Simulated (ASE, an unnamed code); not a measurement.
# Antifluorite-type Na2S, size series (192 atoms): geometry optimisation

Wanted: the relaxed structure of antifluorite-type Na2S, size series (192 atoms) and its electronic structure.

Method: Kohn-Sham DFT, PBEsol, PAW (set soft_2), plane waves, in the unnamed code.

### 1. The starting structure

The cell holds 192 atoms: 64 S and 128 Na. Cell: a = 13.080 Å, b = 13.080 Å, c = 26.160 Å, α = 90.0°, β = 90.0°, γ = 90.0°. It derives from Na2S (fluorite-type), repeated 2×2×4. Antifluorite-type Na2S (a = 6.54 Å), 2 x 2 x 4 conventional cells; every coordinate displaced by a Gaussian of 0.03 Å.

What the set-up can't give: Only the Γ point is sampled, in a cell whose shortest periodic width is 13 Å.

### 2. Single point at the start

The forces at the start show how far the geometry lies from a minimum of this functional.

Input file input.yaml:

```yaml
crystal:
  lattice:
    - [13.08, 0.0, 0.0]
    - [0.0, 13.08, 0.0]
    - [0.0, 0.0, 26.16]
  atoms:
    - { symbol: S, position: [0.00351, 0.00317, 0.99892] }
    - { symbol: Na, position: [0.12425, 0.12701, 0.06205] }
    - { symbol: Na, position: [0.37367, 0.3742, 0.18679] }
    - { symbol: S, position: [0.00116, 0.25339, 0.12504] }
    [... 182 atom lines left out ...]
    - { symbol: S, position: [0.75351, 0.50166, 0.8749] }
    - { symbol: Na, position: [0.87662, 0.62622, 0.9374] }
    - { symbol: Na, position: [0.62279, 0.87518, 0.81232] }
    - { symbol: S, position: [0.74445, 0.754, 0.75112] }
    - { symbol: Na, position: [0.87748, 0.87546, 0.81109] }
    - { symbol: Na, position: [0.62456, 0.62282, 0.93881] }
kpoints:
  mp_grid: { grid: [1, 1, 1] }
hamiltonian:
  xc: pbesol
scf:
  occupations: { method: fixed }
output:
  forces: true
  stress: true
  populations: intrinsic
  dos:
    method: { smearing: { sigma: 0.1 } }
    de: 0.1
    projected: { site_lists: { Na: [Na], S: [S] } }
  eigenvalues: true
```

On the command line:

```bash
$ dft run input.yaml --threads 8 --pin off --max-ram 15872MiB --backend cpu --events-out ev --progress --plain --runs-dir out
```

The job ended after 1.7 min (8 threads of Arm Neoverse V2, shared host; peak memory 8.4 GiB).

Numbers from this run:

```yaml
free_energy: -245749.1662 eV
free_energy_per_atom: -1279.9436 eV/atom
scf_cycles: 8
pressure: -0.441 GPa
r_m_s_force_component: 0.09641 eV/Å
longest_force: 0.3906 eV/Å
fermi_energy: 1.989 eV
spacing_of_highest_filled_and_lowest_empty_level: 2.335 eV
```

The r.m.s. force component of 0.096 eV/Å and the pressure of -0.44 GPa set the starting point.

Length of the force by element:

```csv
element,coordination,atoms,mean length of the force (eV/Å),spread,least,most
Na,all,128,0.124,0.0543,0.0184,0.337
S,all,64,0.200,0.0826,0.023,0.391
```

### 3. Relaxation

The atoms are relaxed in the fixed cell, aiming at the force tolerance of the input.

input.yaml, the sections that differ from step 2:

```yaml
output:
  forces: true
relax:
  f_tol: 0.03
  max_steps: 89
# crystal, kpoints, hamiltonian, scf: as in step 2
```

Wall time 2.3 min (8 threads); peak memory 7.6 GiB; 18 min of CPU time.

The steps of the relaxation:

```csv
step,energy less that of the first step (eV),largest force component (eV/Å)
1,0.0000,0.3161
2,-0.6101,0.1021
3,-0.7021,0.0037
```

The atoms that moved most (Å):

```csv
atom,dx,dy,dz,length
Na38,0.032,-0.084,-0.078,0.118
S190,0.072,-0.051,-0.029,0.093
Na146,0.010,-0.025,0.084,0.088
Na129,-0.079,0.029,0.013,0.085
Na29,0.038,0.070,-0.024,0.083
Na116,0.052,0.057,0.021,0.080
S49,0.037,0.058,-0.041,0.080
S70,-0.048,-0.063,0.003,0.079
```

The relaxation changed the energy by -3.66 meV/atom, and atoms moved by 0.05 Å r.m.s., 0.12 Å at most.

### 4. Local order after relaxation

Bonds before and after, by the cutoffs listed below:

```csv
pair,bonds before,bonds after,mean before (Å),mean after (Å),spread before (Å),spread after (Å)
Na-S,512,512,2.833,2.832,0.041,0.001
```

Density 1.85 g/cm³, 23.31 Å³ an atom.

Pair distribution functions g(r), in bins of 0.1 Å:

```csv
r (Å),total,Na-Na,Na-S,S-S
2.75,0.00,0.00,0.00,0.00
2.85,12.40,0.00,27.90,0.00
2.95,0.00,0.00,0.00,0.00
3.05,0.00,0.00,0.00,0.00
3.15,0.00,0.00,0.00,0.00
3.25,6.92,15.60,0.00,0.00
3.35,0.00,0.00,0.00,0.00
3.45,0.00,0.00,0.00,0.00
3.55,0.00,0.00,0.00,0.00
3.65,0.00,0.00,0.00,0.00
3.75,0.00,0.00,0.00,0.00
3.85,0.00,0.00,0.00,0.00
3.95,0.00,0.00,0.00,0.00
4.05,0.00,0.00,0.00,0.00
4.15,0.00,0.00,0.00,0.00
4.25,0.00,0.00,0.00,0.00
4.35,0.00,0.00,0.00,0.00
4.45,0.00,0.00,0.00,0.00
4.55,0.00,0.00,0.00,0.00
4.65,10.40,15.60,0.00,31.20
4.75,0.00,0.00,0.00,0.00
4.85,0.00,0.00,0.00,0.00
4.95,0.00,0.00,0.00,0.00
5.05,0.00,0.00,0.00,0.00
5.15,0.00,0.00,0.00,0.00
5.25,0.00,0.00,0.00,0.00
5.35,0.00,0.00,0.00,0.00
5.45,10.10,0.00,22.70,0.00
5.55,0.00,0.00,0.00,0.00
5.65,3.07,6.91,0.00,0.00
5.75,0.00,0.00,0.00,0.00
5.85,0.00,0.00,0.00,0.00
5.95,0.00,0.00,0.00,0.00
6.05,0.00,0.00,0.00,0.00
6.15,0.00,0.00,0.00,0.00
6.25,0.00,0.00,0.00,0.00
6.35,0.00,0.00,0.00,0.00
6.45,0.00,0.00,0.00,0.00
6.55,2.61,3.92,0.00,7.84
6.65,0.00,0.00,0.00,0.00
6.75,0.00,0.00,0.00,0.00
6.85,0.00,0.00,0.00,0.00
6.95,0.00,0.00,0.00,0.00
7.05,0.00,0.00,0.00,0.00
```

Bonds by pair of elements; cutoffs follow the first minimum of g(r), held within bounds set by covalent radii, and pairs that aren't listed don't count as bonded:

```csv
pair A-B,cutoff (Å),bonds,mean length (Å),spread (Å),shortest (Å),B about A,A about B
Na-S,3.23,512,2.83,0.001,2.83,4,8
```

How many atoms have how many bonded neighbours:

```csv
element,mean,4,8
Na,4,128,0
S,8,0,64
```

Bond angles, per cent of each kind in bins of 5°:

```csv
angle (°),Na-S-Na,S-Na-S
70–75,42.9,0.0
75–80,0.0,0.0
80–85,0.0,0.0
85–90,0.0,0.0
90–95,0.0,0.0
95–100,0.0,0.0
100–105,0.0,0.0
105–110,42.9,100.0
110–115,0.0,0.0
115–120,0.0,0.0
120–125,0.0,0.0
125–130,0.0,0.0
130–135,0.0,0.0
135–140,0.0,0.0
140–145,0.0,0.0
145–150,0.0,0.0
150–155,0.0,0.0
155–160,0.0,0.0
160–165,0.0,0.0
165–170,0.0,0.0
170–175,0.0,0.0
175–180,14.3,0.0
```

Bond angles (no mean is given where the spread exceeds 20°):

```csv
angle,count,mean (°),spread (°)
Na-S-Na,1792,-,-
S-Na-S,768,110,0
```

First main peaks of g(r), for some of the pairs, lie near 3.27 Å (Na-Na), 2.83 Å (Na-S) and 4.63 Å (S-S). By these cutoffs all Na atoms have 4 and all S atoms have 8 bonded neighbours.

### 5. Single point at the relaxed geometry

The electronic structure is read at the final geometry, in a run of its own.

Input file input.yaml:

```yaml
crystal:
  lattice:
    - [13.08, 0.0, 0.0]
    - [0.0, 13.08, 0.0]
    - [0.0, 0.0, 26.16]
  atoms:
    - { symbol: S, position: [0.00021, 0.00023, 7.0e-05] }
    - { symbol: Na, position: [0.12526, 0.12527, 0.06255] }
    - { symbol: Na, position: [0.37525, 0.37528, 0.18751] }
    - { symbol: S, position: [0.00033, 0.25024, 0.12502] }
    [... 182 atom lines left out ...]
    - { symbol: S, position: [0.75017, 0.50016, 0.875] }
    - { symbol: Na, position: [0.87519, 0.62527, 0.93747] }
    - { symbol: Na, position: [0.62502, 0.87509, 0.81249] }
    - { symbol: S, position: [0.74996, 0.75012, 0.75001] }
    - { symbol: Na, position: [0.87491, 0.87507, 0.8125] }
    - { symbol: Na, position: [0.62526, 0.62515, 0.93749] }
kpoints:
  mp_grid: { grid: [1, 1, 1] }
hamiltonian:
  xc: pbesol
scf:
  occupations: { method: fixed }
output:
  forces: true
  stress: true
  populations: true
  dos:
    method: { smearing: { sigma: 0.15 } }
    de: 0.1
    projected: { site_lists: { Na: [Na], S: [S] } }
  eigenvalues: true
  write_density: true
  write_potential: true
  volumetric_format: npy
  elf: true
```

It took 1.9 min on 8 threads; peak memory 8.4 GiB; 15 min of CPU time.

Read from the output:

- free energy: -245749.8683 eV
- free energy per atom: -1279.9472 eV/atom
- SCF cycles: 8
- pressure: -0.4986 GPa
- r.m.s. force component: 0.00138 eV/Å
- longest force: 0.00465 eV/Å
- Fermi energy: 1.961 eV
- gap (highest filled to lowest empty level): 2.37 eV
- spilling of the projection: 0.003895

Löwdin charges by element (they lack the spilled electrons, 0.031 e an atom on average):

```csv
element,coordination,atoms,mean charge (e),spread,least,most
Na,all,128,0.628,0,0.628,0.628
S,all,64,-1.16,0,-1.16,-1.16
```

Density of states as counts of states in windows of 1 eV (from the Fermi level), total and the larger projections:

```csv
from (eV),to (eV),total,S p,Na s,S s
-18,-11,0.0,0.0,0.0,0.0
-11,-10,31.0,0.0,5.0,25.9
-10,-9,97.0,0.0,8.5,88.0
-9,-2,0.0,0.0,0.0,0.0
-2,-1,128.3,98.6,26.7,1.7
-1,0,248.7,235.6,7.6,0.4
0,1,7.0,6.9,0.0,0.0
1,2,0.0,0.0,0.0,0.0
2,3,4.4,0.4,2.9,1.1
3,4,22.2,2.4,6.8,1.7
4,5,77.9,8.1,32.8,5.3
```

With fixed occupations the program's Fermi level is the highest filled level; weight inside the gap is the broadening of levels at its edges.

Between -26 and -18 eV lie 768 more states.

The stored curve holds about 1280 of the 1536 electrons; the rest, give or take the few that broadening carries across the Fermi level, lie in deeper levels below its range.

The levels nearest the highest filled one (over half full), pooled over k-points and spins:

```csv
level less the highest filled one (eV),occupation
-0.076,2
-0.0759,2
-0.0759,2
-0.0014,2
0,2
0,2
2.37,0
3.00,0
3.00,0
3.69,0
3.69,0
3.69,0
```

Mean Löwdin charges: Na +0.63, S -1.16 e (they miss 0.39 % of the electrons, so they add up to more than the cell's charge). The largest share in the top eV of filled states is S p (97 % of the projected weight), and in the lowest eV of empty states Na s (65 % of the projected weight).

1 further run on a deliberately doubtful input is not shown.

### 6. What came out

| Quantity | Value |
| --- | --- |
| energy change in the relaxation | -3.657 meV/atom |
| r.m.s. displacement | 0.05 Å |
| largest displacement | 0.118 Å |
| free energy per atom | -1279.9472 eV/atom |
| density | 1.853 g/cm³ |
| pressure | -0.4986 GPa |
| r.m.s. force component | 0.00138 eV/Å |
| gap (highest filled to lowest empty level) | 2.37 eV |
| wall time of the 3 DFT runs | 5.9 min |

In words: Relaxation lowers the energy by 3.66 meV/atom and moves atoms by 0.05 Å r.m.s.; the r.m.s. force component goes from 0.096 to 0.0014 eV/Å, the pressure goes from -0.44 to -0.50 GPa, and the gap from 2.33 to 2.37 eV. By the final cutoffs no bond was broken or made. The r.m.s. move is of the size of the random displacements put into the start (0.052 Å r.m.s. in three dimensions). First to last step the energy falls by 0.702 eV; the largest move, 0.12 Å, is that of Na38. The Na-S bonds go from 2.833 Å (spread 0.041) to 2.832 Å (spread 0.001). Counting bonds as in the table, all Na atoms have 4 and all S atoms have 8 bonded neighbours. The highest filled and lowest empty levels differ by 2.37 eV at Γ alone; the mesh holds the band edges only if they fold onto it, so the gap at this level can be narrower or closed, while semilocal functionals tend to narrow gaps against experiment.

[Logs are printed without paths, hosts, clocks, repeated set-up lines and the standing remarks that a program may print on its own settings, such as how far it seeks lower states.]

[Hosts, paths, dates, database ids (printed as entryN), source tags and the programs' standing remarks are cut or masked in the printed files.]
